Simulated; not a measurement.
# 1T-HfO2 on HfC(111): work function and capacitance, part 2 of 6

Aim: how a film of 1T-HfO2 changes the work function of HfC(111), and how thick it looks to a field.

Plane-wave DFT, LDA, built-in PAW.

So far, work function, upper face (eV): step 2 (the bare metal) 4.83.

## 3. Film on the metal, relaxed, 10 atoms, units 1

System of this step: 1 unit of 1T-HfO2 on HfC(111). The cell holds 10 atoms: 5 Hf, 3 C and 2 O. Cell: a = 3.240 Å, b = 3.240 Å, c = 31.737 Å, α = 90.0°, β = 90.0°, γ = 120.0°. Regions: metal, 7 atoms (4 Hf and 3 C); film, 3 atoms (2 O and 1 Hf). Vacuum lies along c.

The structure is relaxed first, because levels and dipoles at a surface follow the positions of the outer atoms.

input.yaml reads:

```yaml
crystal:
  lattice:
    - [3.24, 0.0, 0.0]
    - [-1.62, 2.8059223083, 0.0]
    - [0.0, 0.0, 31.7365149561]
  atoms:
    - { symbol: Hf, position: [0.66666667, 0.33333333, 0.2835850128] }
    - { symbol: C, position: [0.0, 0.0, 0.3262168944] }
    - { symbol: Hf, position: [0.33333333, 0.66666667, 0.3688487759] }
    - { symbol: C, position: [0.66666667, 0.33333333, 0.4114806575] }
    - { symbol: Hf, position: [0.0, 0.0, 0.454112539] }
    - { symbol: C, position: [0.33333333, 0.66666667, 0.4967444206] }
    - { symbol: Hf, position: [0.66666667, 0.33333333, 0.5393763022] }
    - { symbol: O, position: [0.66666667, 0.33333333, 0.6370555843] }
    - { symbol: Hf, position: [0.0, 0.0, 0.6767352858] }
    - { symbol: O, position: [0.33333333, 0.66666667, 0.7164149872] }
kpoints:
  mp_grid: { grid: [12, 12, 1] }
hamiltonian:
  xc: lda
scf:
  occupations: { method: fermi_dirac, width: 0.1 }
  convergence: { dr2_threshold: 1.0e-09 }
efield:
  axis: 3
  dipole_correction: true
  ramp_position: 0.97
  ramp_width: 0.06
relax:
  f_tol: 0.005
  max_steps: 90
  constraints: [{ sites: [0, 1, 2] }]
output:
  write_potential: true
  write_density: true
  volumetric_format: npy
```

Started as:

```console
> dft run input.yaml --threads 8 --pin off --max-ram 12288MiB --backend cpu --events-out ev --progress --plain --runs-dir out
```

Numbers of over 12 decimals in the logs are rounded to 6 here.

What it wrote:

```text
[...]
Crystal: 10 atoms, lattice volume = 288.523 Å³
Basis set: ecut = 420 eV, 5723 PW (Γ)
Bands: 93, of which v1, the nominal top of the filled ones, is band 77 counted from 1 (76 counted from 0)
Symmetry: 6 space group operations
[...]
k-points: 19 of 144 (time reversal used)
[...]
SCF iter   1: F=—  HF=-79231.003592 eV  |F-HF|=—  |Δ(HF+E_count)|=         —  Δρ=1.24e-2  dr2=5.98e0  ethr=1.77e-3  p=-0.091 e·Å  D=-5.70e-2 V/Å  ΔV_dip=1.81 eV  dr2_dipole=2.26e-1  V_vac-E_F(+/−)=6.98/5.17 eV  ⟨swp⟩=6.7  Hψ=6850  notcnv=0  defer=31
[...]
SCF iter  13: F=-79230.736522 eV  HF=-79230.736522 eV  |F-HF|=2.18e-10  |Δ(HF+E_count)|=   1.51e-9  Δρ=2.75e-7  dr2=2.80e-10  ethr=1.00e-12  p=-0.077 e·Å  D=-4.85e-2 V/Å  ΔV_dip=1.54 eV  dr2_dipole=1.77e-11  V_vac-E_F(+/−)=6.22/4.68 eV  ⟨swp⟩=11.8  Hψ=14570  notcnv=0
SCF 1 converged in 13 iterations: F = -79230.736522 eV  dr2 = 2.80e-10
[...]
relax step   1: F+E_penalty+E_count = -79230.73652159 eV  Δ(F+E_penalty+E_count) = +0.000e0 eV  max|allowed force component| = 4.604e0 eV/Å  Δτ_max = 0.0000 Å  (13 SCF iters, accepted)
[...]
SCF iter  12: F=-79231.908761 eV  HF=-79231.908761 eV  |F-HF|=1.63e-9  |Δ(HF+E_count)|=   9.66e-9  Δρ=7.10e-7  dr2=9.81e-10  ethr=1.00e-12  p=0.005 e·Å  D=3.13e-3 V/Å  ΔV_dip=-0.10 eV  dr2_dipole=1.24e-11  V_vac-E_F(+/−)=4.58/4.68 eV  ⟨swp⟩=9.7  Hψ=15843  notcnv=0
SCF 2 converged in 12 iterations: F = -79231.908761 eV  dr2 = 9.81e-10
relax step   2: F+E_penalty+E_count = -79231.90876149 eV  Δ(F+E_penalty+E_count) = -1.172e0 eV  max|allowed force component| = 2.325e0 eV/Å  Δτ_max = 0.1986 Å  (12 SCF iters, accepted)
[...]
SCF iter  13: F=-79232.423877 eV  HF=-79232.423877 eV  |F-HF|=4.66e-10  |Δ(HF+E_count)|=   3.78e-9  Δρ=5.85e-7  dr2=8.77e-10  ethr=1.00e-12  p=0.025 e·Å  D=1.58e-2 V/Å  ΔV_dip=-0.50 eV  dr2_dipole=1.63e-10  V_vac-E_F(+/−)=4.18/4.69 eV  ⟨swp⟩=8.1  Hψ=14449  notcnv=0
SCF 3 converged in 13 iterations: F = -79232.423877 eV  dr2 = 8.77e-10
relax step   3: F+E_penalty+E_count = -79232.42387747 eV  Δ(F+E_penalty+E_count) = -5.151e-1 eV  max|allowed force component| = 6.669e-1 eV/Å  Δτ_max = 0.1938 Å  (13 SCF iters, accepted)
[... from here on, the SCF cycles and remarks between the steps are left out ...]
relax step   4: F+E_penalty+E_count = -79232.46226079 eV  Δ(F+E_penalty+E_count) = -3.838e-2 eV  max|allowed force component| = 3.009e-1 eV/Å  Δτ_max = 0.1947 Å  (13 SCF iters, accepted)
relax step   5: F+E_penalty+E_count = -79232.50765653 eV  Δ(F+E_penalty+E_count) = -4.540e-2 eV  max|allowed force component| = 3.263e-1 eV/Å  Δτ_max = 0.1958 Å  (14 SCF iters, accepted)
relax step   6: F+E_penalty+E_count = -79232.58628753 eV  Δ(F+E_penalty+E_count) = -7.863e-2 eV  max|allowed force component| = 4.217e-1 eV/Å  Δτ_max = 0.1969 Å  (13 SCF iters, accepted)
relax step   7: F+E_penalty+E_count = -79232.73729920 eV  Δ(F+E_penalty+E_count) = -1.510e-1 eV  max|allowed force component| = 5.181e-1 eV/Å  Δτ_max = 0.1951 Å  (12 SCF iters, accepted)
relax step   8: F+E_penalty+E_count = -79232.98309024 eV  Δ(F+E_penalty+E_count) = -2.458e-1 eV  max|allowed force component| = 7.738e-1 eV/Å  Δτ_max = 0.1950 Å  (12 SCF iters, accepted)
relax step   9: F+E_penalty+E_count = -79233.26810252 eV  Δ(F+E_penalty+E_count) = -2.850e-1 eV  max|allowed force component| = 8.359e-1 eV/Å  Δτ_max = 0.1952 Å  (12 SCF iters, accepted)
relax step  10: F+E_penalty+E_count = -79233.45190581 eV  Δ(F+E_penalty+E_count) = -1.838e-1 eV  max|allowed force component| = 6.728e-1 eV/Å  Δτ_max = 0.1948 Å  (11 SCF iters, accepted)
relax step  11: F+E_penalty+E_count = -79233.56004698 eV  Δ(F+E_penalty+E_count) = -1.081e-1 eV  max|allowed force component| = 3.098e-1 eV/Å  Δτ_max = 0.2000 Å  (12 SCF iters, accepted)
relax step  12: F+E_penalty+E_count = -79233.57346422 eV  Δ(F+E_penalty+E_count) = -1.342e-2 eV  max|allowed force component| = 8.736e-2 eV/Å  Δτ_max = 0.0757 Å  (11 SCF iters, accepted)
relax step  13: F+E_penalty+E_count = -79233.57405831 eV  Δ(F+E_penalty+E_count) = -5.941e-4 eV  max|allowed force component| = 1.681e-2 eV/Å  Δτ_max = 0.0139 Å  (8 SCF iters, accepted)
SCF iter   1: F=—  HF=-79233.574097 eV  |F-HF|=—  |Δ(HF+E_count)|=         —  Δρ=8.95e-5  dr2=1.29e-4  ethr=8.89e-7  p=0.024 e·Å  D=1.49e-2 V/Å  ΔV_dip=-0.47 eV  dr2_dipole=4.84e-5  V_vac-E_F(+/−)=4.20/4.67 eV  ⟨swp⟩=2.0  Hψ=2682  notcnv=0  defer=72
[...]
SCF iter   7: F=-79233.574074 eV  HF=-79233.574074 eV  |F-HF|=7.28e-10  |Δ(HF+E_count)|=   1.50e-9  Δρ=2.80e-7  dr2=8.05e-10  ethr=1.00e-12  p=0.024 e·Å  D=1.49e-2 V/Å  ΔV_dip=-0.47 eV  dr2_dipole=1.25e-11  V_vac-E_F(+/−)=4.20/4.67 eV  ⟨swp⟩=8.3  Hψ=14282  notcnv=0
SCF 14 converged in 7 iterations: F = -79233.574074 eV  dr2 = 8.05e-10
relax step  14: F+E_penalty+E_count = -79233.57407384 eV  Δ(F+E_penalty+E_count) = -1.554e-5 eV  max|allowed force component| = 1.218e-3 eV/Å  Δτ_max = 0.0016 Å  (7 SCF iters, accepted)
NSCF: frozen V_eff on 19 k-points
[...]
SCF converged after 7 iterations
Free energy (F): -79233.574074 eV
[...]
Internal energy: -79233.426877 eV  (E = F + TS)
E sigma→0 (E₀):  -79233.500475 eV
Entropy (-TS):   -0.147197 eV (-14.720 meV/atom)
Fermi energy:    6.504056 eV
Dipole field:    D = 0.014871 V/Å  (p = 0.023712 e·Å, saw-weighted, corrected)
Work function:   Φ+ = 4.2012 eV   Φ− = 4.6732 eV
[...]
--- Forces (eV/Å), atoms counted from 1 ---
  atom   1  Hf     0.00000000     0.00000000     2.32632906
  atom   2  C     -0.00000000    -0.00000000    -1.63752438
  atom   3  Hf    -0.00000000     0.00000000    -0.68841303
  atom   4  C     -0.00000000     0.00000000    -0.00042500
  atom   5  Hf     0.00000000    -0.00000000    -0.00050749
  atom   6  C     -0.00000000     0.00000000    -0.00065779
  atom   7  Hf     0.00000000    -0.00000000     0.00022078
  atom   8  O      0.00000000    -0.00000000     0.00099275
  atom   9  Hf    -0.00000000     0.00000000    -0.00121843
  atom  10  O     -0.00000000     0.00000000     0.00073991
  max |Σ_I F_I| component: 4.64e-4 eV/Å
--- Band table (eV; the first three rows and the last of 19) ---
  k-point 0: bands = [... 73 lower, 5.4944, 5.4944, 5.8472, 6.7705, 7.5829, 7.5829, 7.6344, 7.6813, ... 12 higher]
  k-point 1: bands = [... 73 lower, 4.9818, 5.4158, 5.9053, 6.8107, 7.1189, 7.6329, 7.7310, 7.7738, ... 12 higher]
  k-point 2: bands = [... 73 lower, 4.4278, 5.2283, 5.8162, 6.3683, 6.7206, 7.4349, 7.6574, 8.1441, ... 12 higher]
  k-point 18: bands = [... 73 lower, 3.7098, 3.9547, 5.9887, 6.5206, 6.9101, 7.4060, 8.2403, 8.6080, ... 12 higher]
--- Relaxed structure (14 steps of the walk, 14 accepted, 0 SCFs on fresh bases) ---
  F+E_penalty+E_count = -79233.57407384 eV   max|allowed force component| = 1.218e-3 eV/Å
  atoms:
    - { symbol: Hf, position: [0.666667, 0.333333, 0.2835850128] }
    - { symbol: C, position: [-3.071617083324195e-17, 1.1102230308290111e-17, 0.326217] }
    - { symbol: Hf, position: [0.333333, 0.666667, 0.3688487759] }
    - { symbol: C, position: [0.666667, 0.333333, 0.410260] }
    - { symbol: Hf, position: [-3.88814425740314e-17, 1.1102230308289946e-17, 0.449608] }
    - { symbol: C, position: [0.333333, 0.666667, 0.495042] }
    - { symbol: Hf, position: [0.666667, 0.333333, 0.531063] }
    - { symbol: O, position: [0.666667, 0.333333, 0.597005] }
    - { symbol: Hf, position: [-1.212177215823024e-16, 1.1102230308292637e-17, 0.626803] }
    - { symbol: O, position: [0.333333, 0.666667, 0.655432] }
```

It took 1.8 min on 8 threads of Arm Neoverse V2, shared host; peak memory 1.5 GiB; 14 min of CPU time.

Relaxation path:

| step | energy less that of the first step (eV) | largest force component (eV/Å) |
| --- | --- | --- |
| 1 | 0.0000 | 4.6044 |
| 2 | -1.1722 | 2.3254 |
| 3 | -1.6874 | 0.6669 |
| 4 | -1.7257 | 0.3009 |
| 5 | -1.7711 | 0.3263 |
| 6 | -1.8498 | 0.4217 |
| 7 | -2.0008 | 0.5181 |
| 8 | -2.2466 | 0.7738 |
| 9 | -2.5316 | 0.8359 |
| 10 | -2.7154 | 0.6728 |
| 11 | -2.8235 | 0.3098 |
| 12 | -2.8369 | 0.0874 |
| 13 | -2.8375 | 0.0168 |
| 14 | -2.8376 | 0.0012 |

The run keeps the 6 symmetry operations that it works with, so distortions that break them were not tested.

The atoms that moved most (Å):

| atom | dx | dy | dz | length |
| --- | --- | --- | --- | --- |
| O10 | 0.000 | 0.000 | -1.935 | 1.935 |
| Hf9 | 0.000 | 0.000 | -1.585 | 1.585 |
| O8 | 0.000 | 0.000 | -1.271 | 1.271 |
| Hf7 | 0.000 | 0.000 | -0.264 | 0.264 |
| Hf5 | 0.000 | 0.000 | -0.143 | 0.143 |
| C6 | 0.000 | 0.000 | -0.054 | 0.054 |
| C4 | 0.000 | 0.000 | -0.039 | 0.039 |

Final coordinates:

```cif
data_structure
_symmetry_space_group_name_H-M 'P 1'
_symmetry_Int_Tables_number 1
_cell_length_a 3.2400
_cell_length_b 3.2400
_cell_length_c 31.7365
_cell_angle_alpha 90.000
_cell_angle_beta 90.000
_cell_angle_gamma 120.000
_cell_volume 288.52
loop_
_atom_site_label
_atom_site_type_symbol
_atom_site_fract_x
_atom_site_fract_y
_atom_site_fract_z
_atom_site_occupancy
Hf1 Hf 0.66667 0.33333 0.28359 1
C2 C 0.00000 0.00000 0.32622 1
Hf3 Hf 0.33333 0.66667 0.36885 1
C4 C 0.66667 0.33333 0.41026 1
Hf5 Hf 0.00000 0.00000 0.44961 1
C6 C 0.33333 0.66667 0.49504 1
Hf7 Hf 0.66667 0.33333 0.53106 1
O8 O 0.66667 0.33333 0.59700 1
Hf9 Hf 0.00000 0.00000 0.62680 1
O10 O 0.33333 0.66667 0.65543 1
```

Numbers from this step:

```
energy at zero smearing        : -79233.5005 eV
work function, upper face      : 4.201 eV
work function, lower face      : 4.673 eV
dipole along the normal        : 0.02371 e·Å
step between the vacuum levels : -0.4720 eV
```

Running mean over 2.706 and then 5.419 Å of the planar mean; the ramp of the sawtooth is left out. Electron's electrostatic potential energy less the Fermi level against z:

| z (Å) | electron's electrostatic potential energy less the Fermi level (eV) |
| --- | --- |
| 3.5 | 4.62 |
| 4.0 | 4.55 |
| 4.5 | 4.35 |
| 5.0 | 3.89 |
| 5.5 | 3.14 |
| 6.0 | 2.18 |
| 6.5 | 1.05 |
| 7.0 | -0.196 |
| 7.5 | -1.45 |
| 8.0 | -2.69 |
| 8.5 | -3.92 |
| 9.0 | -5.13 |
| 9.5 | -6.30 |
| 10.0 | -7.34 |
| 10.5 | -8.14 |
| 11.0 | -8.64 |
| 11.5 | -8.91 |
| 12.0 | -9.02 |
| 12.5 | -9.06 |
| 13.0 | -9.12 |
| 13.5 | -9.18 |
| 14.0 | -9.22 |
| 14.5 | -9.16 |
| 15.0 | -9.00 |
| 15.5 | -8.83 |
| 16.0 | -8.68 |
| 16.5 | -8.65 |
| 17.0 | -8.83 |
| 17.5 | -9.06 |
| 18.0 | -9.08 |
| 18.5 | -8.79 |
| 19.0 | -8.17 |
| 19.5 | -7.28 |
| 20.0 | -6.26 |
| 20.5 | -5.22 |
| 21.0 | -4.14 |
| 21.5 | -3.02 |
| 22.0 | -1.78 |
| 22.5 | -0.362 |
| 23.0 | 1.08 |
| 23.5 | 2.31 |
| 24.0 | 3.23 |
| 24.5 | 3.82 |
| 25.0 | 4.11 |
| 25.5 | 4.19 |
| 26.0 | 4.20 |
| 26.5 | 4.20 |
| 27.0 | 4.20 |
| 27.5 | 4.20 |
| 28.0 | 4.21 |
| 28.5 | 4.22 |

The relaxation took 14 steps and lowered the energy by 2.8 eV; the largest force on the free atoms ends at 0.0012 eV/Å.

The work function is now 4.20 eV, -0.63 eV from the bare metal.

## 4. Single point, 10 atoms, units 1, field 0.1 V/Å

A sawtooth potential applies the field, turning back in the middle of the vacuum. With the dipole correction the typed value is the field outside the slab. The induced dipole is small, so the SCF threshold is tight.

input.yaml reads:

```yaml
crystal:
  lattice:
    - [3.24, 0.0, 0.0]
    - [-1.62, 2.8059223083, 0.0]
    - [0.0, 0.0, 31.7365149561]
  atoms:
    - { symbol: Hf, position: [0.6666666667, 0.3333333333, 0.2835850128] }
    - { symbol: C, position: [0.0, 0.0, 0.3262168944] }
    - { symbol: Hf, position: [0.3333333333, 0.6666666667, 0.3688487759] }
    - { symbol: C, position: [0.6666666667, 0.3333333333, 0.4102600239] }
    - { symbol: Hf, position: [0.0, 0.0, 0.4496075116] }
    - { symbol: C, position: [0.3333333333, 0.6666666667, 0.4950424806] }
    - { symbol: Hf, position: [0.6666666667, 0.3333333333, 0.5310630687] }
    - { symbol: O, position: [0.6666666667, 0.3333333333, 0.5970045112] }
    - { symbol: Hf, position: [0.0, 0.0, 0.6268028425] }
    - { symbol: O, position: [0.3333333333, 0.6666666667, 0.6554320937] }
kpoints:
  mp_grid: { grid: [12, 12, 1] }
hamiltonian:
  xc: lda
scf:
  occupations: { method: fermi_dirac, width: 0.1 }
  convergence: { dr2_threshold: 1.0e-10 }
efield:
  axis: 3
  dipole_correction: true
  ramp_position: 0.97
  ramp_width: 0.06
  amplitude: 0.1
output:
  write_potential: true
  write_density: true
  volumetric_format: npy
```

What it wrote:

```text
[...]
Crystal: 10 atoms, lattice volume = 288.523 Å³
Basis set: ecut = 420 eV, 5723 PW (Γ)
Bands: 93, of which v1, the nominal top of the filled ones, is band 77 counted from 1 (76 counted from 0)
Symmetry: 6 space group operations
[...]
k-points: 19 of 144 (time reversal used)
[...]
SCF iter   1: F=—  HF=-79247.116965 eV  |F-HF|=—  |Δ(HF+E_count)|=         —  Δρ=1.01e-1  dr2=1.06e2  ethr=3.10e-3  p=0.073 e·Å  D=4.58e-2 V/Å  ΔV_dip=-1.45 eV  dr2_dipole=2.28e0  V_vac-E_F(+/−)=8.56/7.10 eV  ⟨swp⟩=6.5  Hψ=6972  notcnv=0  defer=33
[...]
SCF iter  18: F=-79233.580100 eV  HF=-79233.580100 eV  |F-HF|=1.02e-10  |Δ(HF+E_count)|=  3.35e-10  Δρ=5.31e-8  dr2=2.03e-11  ethr=1.00e-12  p=0.097 e·Å  D=6.07e-2 V/Å  ΔV_dip=-1.93 eV  dr2_dipole=5.50e-13  V_vac-E_F(+/−)=5.08/4.09 eV  ⟨swp⟩=19.2  Hψ=8644  notcnv=0
SCF 1 converged in 18 iterations: F = -79233.580100 eV  dr2 = 2.03e-11
[...]
SCF converged after 18 iterations
Free energy (F): -79233.580100 eV
[...]
Internal energy: -79233.432659 eV  (E = F + TS)
E sigma→0 (E₀):  -79233.506379 eV
Entropy (-TS):   -0.147441 eV (-14.744 meV/atom)
Fermi energy:    6.403972 eV
Dipole field:    D = 0.060721 V/Å  (p = 0.096819 e·Å, saw-weighted, corrected)
Work function:   not extracted (applied field tilts the vacuum); planar V_es + V_field profile in the machine report
[...]
--- Band table (eV; the first three rows and the last of 19) ---
  k-point 0: bands = [... 73 lower, 5.3941, 5.3941, 5.7321, 6.6688, 7.4848, 7.4848, 7.5405, 7.5869, ... 12 higher]
  k-point 1: bands = [... 73 lower, 4.8810, 5.3155, 5.7922, 6.7092, 7.0181, 7.5407, 7.6332, 7.6748, ... 12 higher]
  k-point 2: bands = [... 73 lower, 4.3275, 5.1279, 5.7076, 6.2665, 6.6201, 7.3332, 7.5638, 8.0484, ... 12 higher]
  k-point 18: bands = [... 73 lower, 3.6097, 3.8540, 5.8905, 6.4204, 6.8095, 7.3056, 8.1487, 8.5171, ... 12 higher]
```

It took 14 s on 8 threads; peak memory 1.5 GiB.

This step gave:

```yaml
energy_at_zero_smearing: -79233.5064 eV
dipole_along_the_normal: 0.09682 e·Å
```

The dipole is 0.0968 e·Å.

## 5. Single point, 10 atoms, units 1, field -0.1 V/Å

input.yaml: that of step 4 with these lines changed.

```diff
@@ -28,3 +28,3 @@
   ramp_width: 0.06
-  amplitude: 0.1
+  amplitude: -0.1
 output:
```

What it wrote:

```text
[...]
Crystal: 10 atoms, lattice volume = 288.523 Å³
Basis set: ecut = 420 eV, 5723 PW (Γ)
Bands: 93, of which v1, the nominal top of the filled ones, is band 77 counted from 1 (76 counted from 0)
Symmetry: 6 space group operations
[...]
k-points: 19 of 144 (time reversal used)
[...]
SCF iter   1: F=—  HF=-79247.145959 eV  |F-HF|=—  |Δ(HF+E_count)|=         —  Δρ=1.01e-1  dr2=1.07e2  ethr=3.10e-3  p=-0.073 e·Å  D=-4.59e-2 V/Å  ΔV_dip=1.46 eV  dr2_dipole=2.16e0  V_vac-E_F(+/−)=7.04/8.30 eV  ⟨swp⟩=6.4  Hψ=6838  notcnv=0  defer=30
[...]
SCF iter  18: F=-79233.575353 eV  HF=-79233.575353 eV  |F-HF|=3.49e-10  |Δ(HF+E_count)|=  3.49e-10  Δρ=1.29e-7  dr2=8.09e-11  ethr=1.00e-12  p=-0.049 e·Å  D=-3.09e-2 V/Å  ΔV_dip=0.98 eV  dr2_dipole=3.23e-12  V_vac-E_F(+/−)=3.47/5.20 eV  ⟨swp⟩=20.5  Hψ=8763  notcnv=0
SCF 1 converged in 18 iterations: F = -79233.575353 eV  dr2 = 8.09e-11
[...]
SCF converged after 18 iterations
Free energy (F): -79233.575353 eV
[...]
Internal energy: -79233.428407 eV  (E = F + TS)
E sigma→0 (E₀):  -79233.501880 eV
Entropy (-TS):   -0.146945 eV (-14.695 meV/atom)
Fermi energy:    6.603244 eV
Dipole field:    D = -0.030905 V/Å  (p = -0.049277 e·Å, saw-weighted, corrected)
Work function:   not extracted (applied field tilts the vacuum); planar V_es + V_field profile in the machine report
[...]
--- Band table (eV; the first three rows and the last of 19) ---
  k-point 0: bands = [... 73 lower, 5.5937, 5.5937, 5.9612, 6.8713, 7.6799, 7.6799, 7.7269, 7.7752, ... 12 higher]
  k-point 1: bands = [... 73 lower, 5.0817, 5.5151, 6.0175, 6.9112, 7.2187, 7.7243, 7.8277, 7.8717, ... 12 higher]
  k-point 2: bands = [... 73 lower, 4.5272, 5.3277, 5.9237, 6.4691, 6.8202, 7.5353, 7.7503, 8.2388, ... 12 higher]
  k-point 18: bands = [... 73 lower, 3.8090, 4.0545, 6.0860, 6.6199, 7.0097, 7.5054, 8.3310, 8.6980, ... 12 higher]
```

Run time: 14 s. Hardware: 8 threads; peak memory 1.5 GiB; 1.8 min of CPU time.

Numbers from this step:

```
energy at zero smearing : -79233.5019 eV
dipole along the normal : -0.04928 e·Å
```

The dipole is -0.0493 e·Å.

## 6. Response with the atoms held, 10 atoms, units 1

This step: plane-wave DFT, LDA, built-in PAW; a film on a metal in a field, atoms held.

The two fields give this film's response with the atoms held: the electronic part.

Numbers from this step:

```yaml
equivalent_conductor_thickness_p_eps_0ae: 14.54 Å
distance_between_the_outer_atoms: 11.80 Å
vacuum_equivalent_thickness: -0.5043 Å
film_thickness: 3.947 Å
```

Local field over the applied field, running mean. From the potentials at -0.1 and 0.1 V/Å; running mean over 2.706 and then 5.419 Å. Table of local field over applied field by z:

| z (Å) | local field over applied field |
| --- | --- |
| 5 | 0.813 |
| 6 | 0.647 |
| 7 | 0.460 |
| 8 | 0.282 |
| 9 | 0.128 |
| 10 | 0.0315 |
| 11 | -0.00307 |
| 12 | -0.00321 |
| 13 | -5.8e-4 |
| 14 | -9.3e-4 |
| 15 | -0.00116 |
| 16 | 0.00309 |
| 17 | 0.0148 |
| 18 | 0.0478 |
| 19 | 0.130 |
| 20 | 0.271 |
| 21 | 0.444 |
| 22 | 0.620 |
| 23 | 0.783 |
| 24 | 0.909 |
| 25 | 0.970 |

The induced electron density oscillates, so the rows of the table below give means over windows of 1 Å about each position, cut where the curve ends. Its maxima inside the range that stand out by 2 % of the span (Å: e/Å³ per V/Å): 7.3: 0.00335, 9.6: 2.4e-4, 10.6: 1.3e-4, 12.2: 1.2e-4, 17.0: 2.9e-4, 19.5: 6.1e-4, 20.1: 9.0e-5, 20.9: -0.00175. Its minima: 8.7: -0.00112, 10.1: -8.0e-5, 11.6: -2.0e-4, 14.3: -6.5e-5, 18.8: -7.2e-4, 20.0: -2.1e-4, 20.7: -0.00197, 21.5: -0.00366.

Electrons, planar mean, per unit field. Table of induced electron density by z; means over each step:

z (Å), induced electron density (e/Å³ per V/Å) and a bar from the least value:
```
        5    0.00028 ###############
        6    0.00120 ####################
        7    0.00288 ##############################
        8    0.00160 #######################
        9   -0.00052 ###########
       10    0.00007 ##############
       11    0.00000 ##############
       12   -0.00002 ##############
       13   -0.00002 ##############
       14   -0.00001 ##############
       15    0.00002 ##############
       16   -0.00001 ##############
       17    0.00014 ###############
       18   -0.00029 ############
       19   -0.00034 ############
       20   -0.00010 #############
       21   -0.00243 
       22   -0.00217 ##
       23   -0.00031 ############
       24   -0.00002 ##############
       25    0.00000 ##############
```

By hand: between -0.1 and 0.1 V/Å the dipole changes by 0.1461 e·Å, a slope of 0.7305 e·Å²/V. A perfect conductor of thickness t has p = ε₀AEt, so t = 180.95 × 0.7305 / 9.091 = 14.54 Å (e/ε₀ = 180.95 V·Å, A in Å²).

From the metal's top layer to the film's top atom it is 3.9 Å, gap included. Seen from far outside, the potential is that of a bare conductor whose surface lies 0.50 Å over the top atom: the vacuum-equivalent thickness, -0.50 Å.

(Part 2 of 6 ends here.)

[Logs are printed without paths, hosts, clocks, repeated set-up lines and the standing remarks that a program may print on its own settings, such as how far it seeks lower states.]

[Hosts, paths, dates, database ids (printed as entryN), source tags and the programs' standing remarks are cut or masked in the printed files.]

[Maps of the electrostatic potential energy from the program leave out the sawtooth potential of an applied field or a dipole correction, so their vacuum need not be flat; planar profiles and work functions include it.]
